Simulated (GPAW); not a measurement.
# SbBr3 monolayer: work function by functional and basis

How far do functional and basis move the work function of SbBr3 monolayer? Where a layer proves gapped, the work function hangs on where the smearing puts the Fermi level, and the band edges take its place.

Program: GPAW 26.7.0. Level of theory: GPAW, PAW setups; layer in a repeated cell with vacuum, relaxation of atoms and in-plane cell, in the first sound run; inputs show where later runs differ. Results are calculated unless marked as measured.

Most raw output is cut from this account.

### 1. Starting point

The cell holds 8 atoms: 6 Br and 2 Sb. Cell: a = 6.432 Å, b = 6.432 Å, c = 18.933 Å, α = 90.0°, β = 90.0°, γ = 120.0°. Vacuum lies along c.

### 2. Relaxing the atoms

Forces are removed first; all later runs use this geometry.

Input file run.py:

```python
import json
import numpy as np
from ase import Atoms
from ase.filters import FrechetCellFilter
from ase.optimize import BFGS
from gpaw import GPAW, PW

slab = Atoms(
    ['Br', 'Br', 'Br', 'Sb', 'Sb', 'Br', 'Br', 'Br'],
    positions=[
        [4.11632, 0.00000, 8.00000],
        [-2.05816, 3.56484, 8.00000],
        [1.15772, 2.00522, 8.00000],
        [-0.00000, 3.71337, 9.46644],
        [3.21588, 1.85669, 9.46644],
        [2.31543, 0.00000, 10.93288],
        [-1.15772, 2.00522, 10.93288],
        [2.05816, 3.56484, 10.93288]],
    cell=[[6.43175, 0.0, 0.0], [-3.21588, 5.57006, 0.0], [0.0, 0.0, 18.9329]],
    pbc=[True, True, True])

slab.calc = GPAW(mode=PW(600), xc='PBE', kpts={'size': (6, 6, 1), 'gamma': True},
                 occupations={'name': 'fermi-dirac', 'width': 0.05}, nbands='160%',
                 convergence={'density': 1e-05}, maxiter=200,
                 symmetry={'tolerance': 1e-3}, txt='slab.txt')
result = {}
# The in-plane cell is free; stress needs a cell that repeats along all three vectors
path = []
opt = BFGS(FrechetCellFilter(slab, mask=[1, 1, 0, 0, 0, 1]), maxstep=0.2)
opt.attach(lambda: path.append((slab.get_potential_energy(), slab.positions.tolist(), slab.get_forces().tolist())))
result['relaxed'] = bool(opt.run(fmax=0.02, steps=45))
result['path'] = path
result['cell'] = slab.cell.tolist()
print('in-plane lattice', slab.cell.cellpar().round(4)[[0, 1, 5]])
energy = slab.get_potential_energy()
fermi = slab.calc.get_fermi_level()
v = slab.calc.get_electrostatic_potential().mean((0, 1)) - fermi
n = slab.calc.get_pseudo_density().mean((0, 1))
L = slab.cell[2, 2]
z = np.arange(len(v)) * L / len(v)
low, high = slab.positions[:, 2].min(), slab.positions[:, 2].max()
below, above = np.interp([low - 5.8, high + 5.8], z, v)
slopes = [np.interp(x, z, np.gradient(v, z)) for x in (low - 5.8, high + 5.8)]
eps = np.array([[slab.calc.get_eigenvalues(k, s) for k in range(len(slab.calc.get_ibz_k_points()))]
                for s in range(slab.calc.get_number_of_spins())]) - fermi
top, bottom = eps[eps < 0].max(), eps[eps > 0].min()
dipole = slab.get_dipole_moment()[2]
print(f'energy {energy:.4f} eV, Fermi level {fermi:.4f} eV, dipole {dipole:.5f} e A')
print(f'potential 5.8 A off the faces, from the Fermi level: lower {below:.4f} eV, upper {above:.4f} eV')
print(f'slope of the potential there: lower {slopes[0]:.5f}, upper {slopes[1]:.5f} eV/A')
print(f'nearest levels on the mesh: {top:.4f} and {bottom:.4f} eV')
print('magnetic moment', round(slab.get_magnetic_moment(), 3))
result.update(energy=energy, fermi=fermi, dipole=dipole, below=below, above=above, slopes=slopes, edges=[top, bottom],
              z=z.tolist(), v=v.tolist(), n=n.tolist(), positions=slab.positions.tolist(),
              forces=slab.get_forces(apply_constraint=False).tolist(), moments=slab.get_magnetic_moments().tolist())
json.dump(result, open('result.json', 'w'))
```

Started as:

```console
$ OMP_NUM_THREADS=1 OPENBLAS_NUM_THREADS=1 python run.py
```

Elapsed: 73 min, on 1 thread of Arm Neoverse V1, shared host; peak memory 1.2 GiB.

This step gave:

| Item | Value |
| --- | --- |
| dipole along the normal | -7.67e-4 e·Å |
| levels nearest the Fermi level on the mesh | -1.167, 1.328 eV from the Fermi level |

The electrostatic potential energy of an electron (without an applied field's), less the Fermi level, planar mean by z:

| z (Å) | electrostatic potential energy of an electron (without an applied field's), less the Fermi level, planar mean (eV) |
| --- | --- |
| 0.0 | 5.65 |
| 0.5 | 5.65 |
| 1.0 | 5.65 |
| 1.5 | 5.65 |
| 2.0 | 5.65 |
| 2.5 | 5.65 |
| 3.0 | 5.65 |
| 3.5 | 5.65 |
| 4.0 | 5.65 |
| 4.5 | 5.64 |
| 5.0 | 5.64 |
| 5.5 | 5.62 |
| 6.0 | 5.53 |
| 6.5 | 5.06 |
| 7.0 | 2.82 |
| 7.5 | -4.97 |
| 8.0 | -7.78 |
| 8.5 | -1.14 |
| 9.0 | -3.09 |
| 9.5 | -7.25 |
| 10.0 | -2.35 |
| 10.5 | -1.65 |
| 11.0 | -8.47 |
| 11.5 | -3.63 |
| 12.0 | 3.35 |
| 12.5 | 5.18 |
| 13.0 | 5.55 |
| 13.5 | 5.63 |
| 14.0 | 5.64 |
| 14.5 | 5.65 |
| 15.0 | 5.65 |
| 15.5 | 5.65 |
| 16.0 | 5.65 |
| 16.5 | 5.65 |
| 17.0 | 5.65 |
| 17.5 | 5.65 |
| 18.0 | 5.65 |
| 18.5 | 5.65 |

The pseudo valence density, planar mean oscillates, so the rows of the table below give means over windows of 1 Å about each position, cut where the curve ends. Its maxima inside the range that stand out by 2 % of the span (Å: e/Å³): 8.2: 0.296, 9.5: 0.712, 10.7: 0.296. Its minima: 8.8: 0.227, 10.2: 0.227.

Table of pseudo valence density, planar mean by z; means over each step:

| z (Å) | pseudo valence density, planar mean (e/Å³) |
| --- | --- |
| 4 | 1.8e-5 |
| 5 | 4.3e-4 |
| 6 | 0.0101 |
| 7 | 0.148 |
| 8 | 0.273 |
| 9 | 0.391 |
| 10 | 0.364 |
| 11 | 0.274 |
| 12 | 0.133 |
| 13 | 0.00835 |
| 14 | 3.3e-4 |
| 15 | 1.5e-5 |

The relaxation lowered the energy of the cell by 4.84 eV (energies extrapolated to zero smearing; the optimiser's log prints free energies). The largest force left on a free atom is 0.0023 eV/Å.

### 3. Plane waves, PBE

With the geometry fixed, the planar mean of the potential gives the vacuum level on each side.

This step: GPAW, PAW setups; slab in vacuum (GPAW 26.7.0).

The cell differs from the one that the last finished run ended in (c 18.933 → 19.307 Å).

Input file run.py:

```python
import json
import numpy as np
from ase import Atoms
from gpaw import GPAW, PW

slab = Atoms(
    ['Br', 'Br', 'Br', 'Sb', 'Sb', 'Br', 'Br', 'Br'],
    positions=[
        [4.62230, 0.00000, 8.00000],
        [-2.31115, 4.00303, 8.00000],
        [1.29112, 2.23627, 8.00000],
        [0.00000, 4.15953, 9.65333],
        [3.60226, 2.07977, 9.65333],
        [2.58222, 0.00000, 11.30667],
        [-1.29111, 2.23627, 11.30667],
        [2.31115, 4.00303, 11.30667]],
    cell=[[7.20452, 0.0, 0.0], [-3.60226, 6.23929, 0.0], [0.0, 0.0, 19.3067]],
    pbc=[True, True, False])

slab.calc = GPAW(mode=PW(400), xc='PBE', kpts={'size': (6, 6, 1), 'gamma': True},
                 occupations={'name': 'fermi-dirac', 'width': 0.05}, nbands='160%',
                 convergence={'density': 1e-05}, maxiter=200,
                 poissonsolver={'dipolelayer': 'xy'},
                 symmetry={'tolerance': 1e-3}, txt='slab.txt')
result = {}
energy = slab.get_potential_energy()
fermi = slab.calc.get_fermi_level()
v = slab.calc.get_electrostatic_potential().mean((0, 1)) - fermi
n = slab.calc.get_pseudo_density().mean((0, 1))
L = slab.cell[2, 2]
z = np.arange(len(v)) * L / len(v)
low, high = slab.positions[:, 2].min(), slab.positions[:, 2].max()
below, above = np.interp([low - 5.8, high + 5.8], z, v)
slopes = [np.interp(x, z, np.gradient(v, z)) for x in (low - 5.8, high + 5.8)]
eps = np.array([[slab.calc.get_eigenvalues(k, s) for k in range(len(slab.calc.get_ibz_k_points()))]
                for s in range(slab.calc.get_number_of_spins())]) - fermi
top, bottom = eps[eps < 0].max(), eps[eps > 0].min()
dipole = slab.get_dipole_moment()[2]
print(f'energy {energy:.4f} eV, Fermi level {fermi:.4f} eV, dipole {dipole:.5f} e A')
print(f'potential 5.8 A off the faces, from the Fermi level: lower {below:.4f} eV, upper {above:.4f} eV')
print(f'slope of the potential there: lower {slopes[0]:.5f}, upper {slopes[1]:.5f} eV/A')
print(f'nearest levels on the mesh: {top:.4f} and {bottom:.4f} eV')
print('magnetic moment', round(slab.get_magnetic_moment(), 3))
result.update(energy=energy, fermi=fermi, dipole=dipole, below=below, above=above, slopes=slopes, edges=[top, bottom],
              z=z.tolist(), v=v.tolist(), n=n.tolist(), positions=slab.positions.tolist(),
              forces=slab.get_forces(apply_constraint=False).tolist(), moments=slab.get_magnetic_moments().tolist())
json.dump(result, open('result.json', 'w'))
```

The job ended after 2.6 min (1 thread; peak memory 0.46 GiB).

Numbers from this step:

| Quantity | Value |
| --- | --- |
| dipole along the normal | -0.001020 e·Å |
| levels nearest the Fermi level on the mesh | -1.446, 1.049 eV from the Fermi level |
| upper work function | 5.369 eV |
| lower work function | 5.365 eV |
| upper ionisation energy | 6.816 eV |

Table of electrostatic potential energy of an electron (without an applied field's), less the Fermi level, planar mean by z:

| z (Å) | electrostatic potential energy of an electron (without an applied field's), less the Fermi level, planar mean (eV) |
| --- | --- |
| 0.0 | 5.37 |
| 0.5 | 5.37 |
| 1.0 | 5.37 |
| 1.5 | 5.37 |
| 2.0 | 5.37 |
| 2.5 | 5.37 |
| 3.0 | 5.37 |
| 3.5 | 5.37 |
| 4.0 | 5.36 |
| 4.5 | 5.36 |
| 5.0 | 5.36 |
| 5.5 | 5.35 |
| 6.0 | 5.30 |
| 6.5 | 5.04 |
| 7.0 | 3.78 |
| 7.5 | -1.61 |
| 8.0 | -9.15 |
| 8.5 | -3.29 |
| 9.0 | -1.63 |
| 9.5 | -6.91 |
| 10.0 | -4.84 |
| 10.5 | -1.04 |
| 11.0 | -6.27 |
| 11.5 | -7.42 |
| 12.0 | 1.30 |
| 12.5 | 4.51 |
| 13.0 | 5.20 |
| 13.5 | 5.33 |
| 14.0 | 5.36 |
| 14.5 | 5.37 |
| 15.0 | 5.37 |
| 15.5 | 5.37 |
| 16.0 | 5.37 |
| 16.5 | 5.37 |
| 17.0 | 5.37 |
| 17.5 | 5.37 |
| 18.0 | 5.37 |
| 18.5 | 5.37 |
| 19.0 | 5.37 |

Pseudo valence density, planar mean against z:

z (Å), pseudo valence density, planar mean (e/Å³) and a bar from the least value:
```
     0.00      0.000 
     0.64      0.000 
     1.29      0.000 
     1.93      0.000 
     2.57      0.000 
     3.22      0.000 
     3.86      0.000 
     4.50      0.000 
     5.36      0.000 
     6.01      0.004 
     6.65      0.029 ##
     7.29      0.179 ##########
     7.94      0.257 ##############
     8.58      0.277 ###############
     9.22      0.325 #################
     9.87      0.559 ##############################
    10.51      0.238 #############
    11.15      0.273 ###############
    11.80      0.249 #############
    12.44      0.057 ###
    13.09      0.007 
    13.73      0.001 
    14.59      0.000 
    15.23      0.000 
    15.87      0.000 
    16.52      0.000 
    17.16      0.000 
    17.81      0.000 
    18.45      0.000 
    19.09      0.000
```

The layer is gapped, so the Fermi level lies somewhere inside the gap, set by smearing and numerics, and these work functions are no property of the material; the band edges below the vacuum level are. The potential is flat to 3.7e-6 eV/Å where it is read, so the vacuum is wide enough.

### 4. OptPBE vdW: xc = "optPBE-vdW"

The same geometry under optPBE-vdW, to see how far the functional moves the levels against the vacuum (the van der Waals functionals take revPBE setups).

run.py, as its differences from that of step 3:

```diff
@@ -19,3 +19,3 @@
 
-slab.calc = GPAW(mode=PW(400), xc='PBE', kpts={'size': (6, 6, 1), 'gamma': True},
+slab.calc = GPAW(mode=PW(400), xc='optPBE-vdW', kpts={'size': (6, 6, 1), 'gamma': True},
                  occupations={'name': 'fermi-dirac', 'width': 0.05}, nbands='160%',
```

Elapsed: 2.8 min, on 1 thread; peak memory 0.99 GiB.

This step gave:

* dipole along the normal: -0.001019 e·Å
* levels nearest the Fermi level on the mesh: -1.456, 1.068 eV from the Fermi level
* upper work function: 5.567 eV
* lower work function: 5.562 eV
* upper ionisation energy: 7.023 eV

Electrostatic potential energy of an electron (without an applied field's), less the Fermi level, planar mean against z:

| z (Å) | electrostatic potential energy of an electron (without an applied field's), less the Fermi level, planar mean (eV) |
| --- | --- |
| 0.0 | 5.56 |
| 0.5 | 5.56 |
| 1.0 | 5.56 |
| 1.5 | 5.56 |
| 2.0 | 5.56 |
| 2.5 | 5.56 |
| 3.0 | 5.56 |
| 3.5 | 5.56 |
| 4.0 | 5.56 |
| 4.5 | 5.56 |
| 5.0 | 5.56 |
| 5.5 | 5.55 |
| 6.0 | 5.49 |
| 6.5 | 5.21 |
| 7.0 | 3.92 |
| 7.5 | -1.51 |
| 8.0 | -9.08 |
| 8.5 | -3.24 |
| 9.0 | -1.60 |
| 9.5 | -6.89 |
| 10.0 | -4.82 |
| 10.5 | -1.01 |
| 11.0 | -6.22 |
| 11.5 | -7.34 |
| 12.0 | 1.41 |
| 12.5 | 4.66 |
| 13.0 | 5.37 |
| 13.5 | 5.52 |
| 14.0 | 5.56 |
| 14.5 | 5.56 |
| 15.0 | 5.57 |
| 15.5 | 5.57 |
| 16.0 | 5.57 |
| 16.5 | 5.57 |
| 17.0 | 5.57 |
| 17.5 | 5.57 |
| 18.0 | 5.57 |
| 18.5 | 5.57 |
| 19.0 | 5.57 |

Pseudo valence density, planar mean against z:

| z (Å) | pseudo valence density, planar mean (e/Å³) |
| --- | --- |
| 0.00 | 0 |
| 0.64 | 0 |
| 1.29 | 0 |
| 1.93 | 0 |
| 2.57 | 0 |
| 3.22 | 1.1e-6 |
| 3.86 | 5.6e-6 |
| 4.50 | 4.3e-5 |
| 5.36 | 5.6e-4 |
| 6.01 | 0.00393 |
| 6.65 | 0.0293 |
| 7.29 | 0.179 |
| 7.94 | 0.257 |
| 8.58 | 0.277 |
| 9.22 | 0.325 |
| 9.87 | 0.559 |
| 10.51 | 0.238 |
| 11.15 | 0.273 |
| 11.80 | 0.249 |
| 12.44 | 0.0569 |
| 13.09 | 0.00762 |
| 13.73 | 0.00107 |
| 14.59 | 8.1e-5 |
| 15.23 | 1.2e-5 |
| 15.87 | 1.4e-6 |
| 16.52 | 0 |
| 17.16 | 0 |
| 17.81 | 0 |
| 18.45 | 0 |
| 19.09 | 0 |

Force by atom:

| atom | x (eV/Å) | y (eV/Å) | z (eV/Å) | size |
| --- | --- | --- | --- | --- |
| Br1 | 0.135 | 0.000 | -0.139 | 0.194 |
| Br2 | -0.068 | 0.117 | -0.139 | 0.194 |
| Br3 | -0.068 | -0.117 | -0.139 | 0.194 |
| Sb4 | 0.000 | 0.000 | 0.000 | 0.000 |
| Sb5 | 0.000 | 0.000 | 0.000 | 0.000 |
| Br6 | -0.135 | 0.000 | 0.139 | 0.194 |
| Br7 | 0.068 | -0.117 | 0.139 | 0.194 |
| Br8 | 0.068 | 0.117 | 0.139 | 0.194 |

The highest filled level lies 1.46 eV under the Fermi level, so the ionisation energy from the upper face is 5.567 + 1.46 = 7.023 eV, against 6.816 eV in the base run.

### 5. Self-consistent run: xc = "RPBE"

The same geometry under RPBE, to see how far the functional moves the levels against the vacuum.

run.py, as its differences from that of step 4:

```diff
@@ -19,3 +19,3 @@
 
-slab.calc = GPAW(mode=PW(400), xc='optPBE-vdW', kpts={'size': (6, 6, 1), 'gamma': True},
+slab.calc = GPAW(mode=PW(400), xc='RPBE', kpts={'size': (6, 6, 1), 'gamma': True},
                  occupations={'name': 'fermi-dirac', 'width': 0.05}, nbands='160%',
```

Run time: 2.7 min. Hardware: 1 thread; peak memory 0.46 GiB.

This step gave:

```
levels nearest the Fermi level on the mesh : -1.500, 1.047 eV from the Fermi level
upper work function                        : 5.229 eV
lower work function                        : 5.225 eV
upper ionisation energy                    : 6.729 eV
```

Table of electrostatic potential energy of an electron (without an applied field's), less the Fermi level, planar mean by z:

z (Å), electrostatic potential energy of an electron (without an applied field's), less the Fermi level, planar mean (eV) and a bar from the least value:
```
      0.0       5.23 ##############################
      0.5       5.22 ##############################
      1.0       5.22 ##############################
      1.5       5.22 ##############################
      2.0       5.22 ##############################
      2.5       5.22 ##############################
      3.0       5.22 ##############################
      3.5       5.22 ##############################
      4.0       5.22 ##############################
      4.5       5.22 ##############################
      5.0       5.22 ##############################
      5.5       5.21 ##############################
      6.0       5.16 ##############################
      6.5       4.90 #############################
      7.0       3.63 ###########################
      7.5      -1.76 ################
      8.0      -9.32 
      8.5      -3.46 ############
      9.0      -1.81 ###############
      9.5      -7.10 #####
     10.0      -5.03 #########
     10.5      -1.22 #################
     11.0      -6.44 ######
     11.5      -7.58 ####
     12.0       1.15 ######################
     12.5       4.36 ############################
     13.0       5.05 ##############################
     13.5       5.19 ##############################
     14.0       5.22 ##############################
     14.5       5.23 ##############################
     15.0       5.23 ##############################
     15.5       5.23 ##############################
     16.0       5.23 ##############################
     16.5       5.23 ##############################
     17.0       5.23 ##############################
     17.5       5.23 ##############################
     18.0       5.23 ##############################
     18.5       5.23 ##############################
     19.0       5.23 ##############################
```

The highest filled level lies 1.50 eV under the Fermi level, so the ionisation energy from the upper face is 5.229 + 1.50 = 6.729 eV, against 6.816 eV in the base run.

### 6. Self-consistent run: xc = "revPBE"

The same geometry under revPBE, to see how far the functional moves the levels against the vacuum.

run.py, as its differences from that of step 5:

```diff
@@ -19,3 +19,3 @@
 
-slab.calc = GPAW(mode=PW(400), xc='RPBE', kpts={'size': (6, 6, 1), 'gamma': True},
+slab.calc = GPAW(mode=PW(400), xc='revPBE', kpts={'size': (6, 6, 1), 'gamma': True},
                  occupations={'name': 'fermi-dirac', 'width': 0.05}, nbands='160%',
```

Elapsed: 2.6 min, on 1 thread; peak memory 0.46 GiB.

Numbers from this step:

```yaml
dipole_along_the_normal: -0.001020 e·Å
levels_nearest_the_fermi_level_on_the_mesh: -1.498, 1.044 eV from the Fermi level
upper_work_function: 5.227 eV
lower_work_function: 5.223 eV
upper_ionisation_energy: 6.725 eV
```

The highest filled level lies 1.50 eV under the Fermi level, so the ionisation energy from the upper face is 5.227 + 1.50 = 6.725 eV, against 6.816 eV in the base run.

### 7. Self-consistent run: xc = "LDA"

The same geometry under LDA, to see how far the functional moves the levels against the vacuum.

run.py, as its differences from that of step 6:

```diff
@@ -19,3 +19,3 @@
 
-slab.calc = GPAW(mode=PW(400), xc='revPBE', kpts={'size': (6, 6, 1), 'gamma': True},
+slab.calc = GPAW(mode=PW(400), xc='LDA', kpts={'size': (6, 6, 1), 'gamma': True},
                  occupations={'name': 'fermi-dirac', 'width': 0.05}, nbands='160%',
```

Run time: 2.6 min. Hardware: 1 thread; peak memory 0.46 GiB.

This step gave:

| Property | Result |
| --- | --- |
| dipole along the normal | -0.001022 e·Å |
| levels nearest the Fermi level on the mesh | -1.380, 1.026 eV from the Fermi level |
| upper work function | 5.690 eV |
| lower work function | 5.686 eV |
| upper ionisation energy | 7.070 eV |

The highest filled level lies 1.38 eV under the Fermi level, so the ionisation energy from the upper face is 5.690 + 1.38 = 7.070 eV, against 6.816 eV in the base run.

### 8. Self-consistent run: xc = "vdW-DF2"

The same geometry under vdW-DF2, to see how far the functional moves the levels against the vacuum (the van der Waals functionals take revPBE setups).

run.py, as its differences from that of step 7:

```diff
@@ -19,3 +19,3 @@
 
-slab.calc = GPAW(mode=PW(400), xc='LDA', kpts={'size': (6, 6, 1), 'gamma': True},
+slab.calc = GPAW(mode=PW(400), xc='vdW-DF2', kpts={'size': (6, 6, 1), 'gamma': True},
                  occupations={'name': 'fermi-dirac', 'width': 0.05}, nbands='160%',
```

It took 2.8 min on 1 thread; peak memory 0.99 GiB.

Numbers from this step:

```
dipole along the normal                    : -0.001020 e·Å
levels nearest the Fermi level on the mesh : -1.453, 1.048 eV from the Fermi level
upper work function                        : 5.733 eV
lower work function                        : 5.729 eV
upper ionisation energy                    : 7.187 eV
```

Electrostatic potential energy of an electron (without an applied field's), less the Fermi level, planar mean against z:

| z (Å) | electrostatic potential energy of an electron (without an applied field's), less the Fermi level, planar mean (eV) |
| --- | --- |
| 0.0 | 5.73 |
| 0.5 | 5.73 |
| 1.0 | 5.73 |
| 1.5 | 5.73 |
| 2.0 | 5.73 |
| 2.5 | 5.73 |
| 3.0 | 5.73 |
| 3.5 | 5.73 |
| 4.0 | 5.73 |
| 4.5 | 5.73 |
| 5.0 | 5.73 |
| 5.5 | 5.71 |
| 6.0 | 5.65 |
| 6.5 | 5.36 |
| 7.0 | 4.03 |
| 7.5 | -1.42 |
| 8.0 | -9.03 |
| 8.5 | -3.23 |
| 9.0 | -1.63 |
| 9.5 | -6.92 |
| 10.0 | -4.85 |
| 10.5 | -1.03 |
| 11.0 | -6.19 |
| 11.5 | -7.28 |
| 12.0 | 1.51 |
| 12.5 | 4.79 |
| 13.0 | 5.53 |
| 13.5 | 5.69 |
| 14.0 | 5.72 |
| 14.5 | 5.73 |
| 15.0 | 5.73 |
| 15.5 | 5.73 |
| 16.0 | 5.73 |
| 16.5 | 5.73 |
| 17.0 | 5.73 |
| 17.5 | 5.73 |
| 18.0 | 5.73 |
| 18.5 | 5.73 |
| 19.0 | 5.73 |

The highest filled level lies 1.45 eV under the Fermi level, so the ionisation energy from the upper face is 5.733 + 1.45 = 7.187 eV, against 6.816 eV in the base run.

(Continued in part 2 of 2.)

[Logs are printed without paths, hosts, clocks, repeated set-up lines and the standing remarks that a program may print on its own settings, such as how far it seeks lower states.]

[Hosts, paths, dates, database ids (printed as entryN), source tags and the programs' standing remarks are cut or masked in the printed files.]
